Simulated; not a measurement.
Records of electronic-structure calculations.

```cif
data_inse
_symmetry_space_group_name_H-M 'P 1'
_symmetry_Int_Tables_number 1
_cell_length_a 4.0293
_cell_length_b 4.0293
_cell_length_c 31.7800
_cell_angle_alpha 90.000
_cell_angle_beta 90.000
_cell_angle_gamma 120.000
_cell_volume 446.83
loop_
_atom_site_label
_atom_site_type_symbol
_atom_site_fract_x
_atom_site_fract_y
_atom_site_fract_z
_atom_site_occupancy
Se1 Se 0.33333 0.66667 0.28320 1
In2 In 0.00000 0.00000 0.32389 1
In3 In 0.00000 0.00000 0.41181 1
Se4 Se 0.33333 0.66667 0.45237 1
Se5 Se 0.00000 0.00000 0.54763 1
In6 In 0.33333 0.66667 0.58819 1
In7 In 0.33333 0.66667 0.67611 1
Se8 Se 0.00000 0.00000 0.71680 1
_calc_subject 'In2Se2 bilayer (AA') in a perpendicular field'
_calc_method 'plane-wave DFT, PBE-D3(BJ), built-in PAW (and 1 further level or step)'
_calc_program 'unnamed code'
_calc_settings_of_one_run 'cutoff 420 eV, 12×12×1 k-mesh, smearing width 0.02585 eV, 2 layers, stack In2Se2 bilayer (AA'), PAW set soft 2'
_calc_cost '12 runs, 6.3 min in all on 4 threads of Intel Xeon Platinum 8488C (Sapphire Rapids), shared host (the runs of this entry)'
_calc_notes 'The program’s warnings: xc potential rough in thin density. Semilocal functionals give gaps that are too small, and excitons are not included. Spin-orbit coupling is left out, which matters for the bands of elements this heavy.'
_calc_gap_without_field '1.08 eV'
_calc_ionisation_energy_upper_face '5.66 eV'
_calc_electron_affinity_upper_face '4.58 eV'
_calc_equivalent_conductor_thickness_atoms_held '14.7 Å'
```

[Logs are printed without paths, hosts, clocks, repeated set-up lines and the standing remarks that a program may print on its own settings, such as how far it seeks lower states.]

[Hosts, paths, dates, database ids (printed as entryN), source tags and the programs' standing remarks are cut or masked in the printed files.]

[Maps of the electrostatic potential energy from the program leave out the sawtooth potential of an applied field or a dipole correction, so their vacuum need not be flat; planar profiles and work functions include it.]
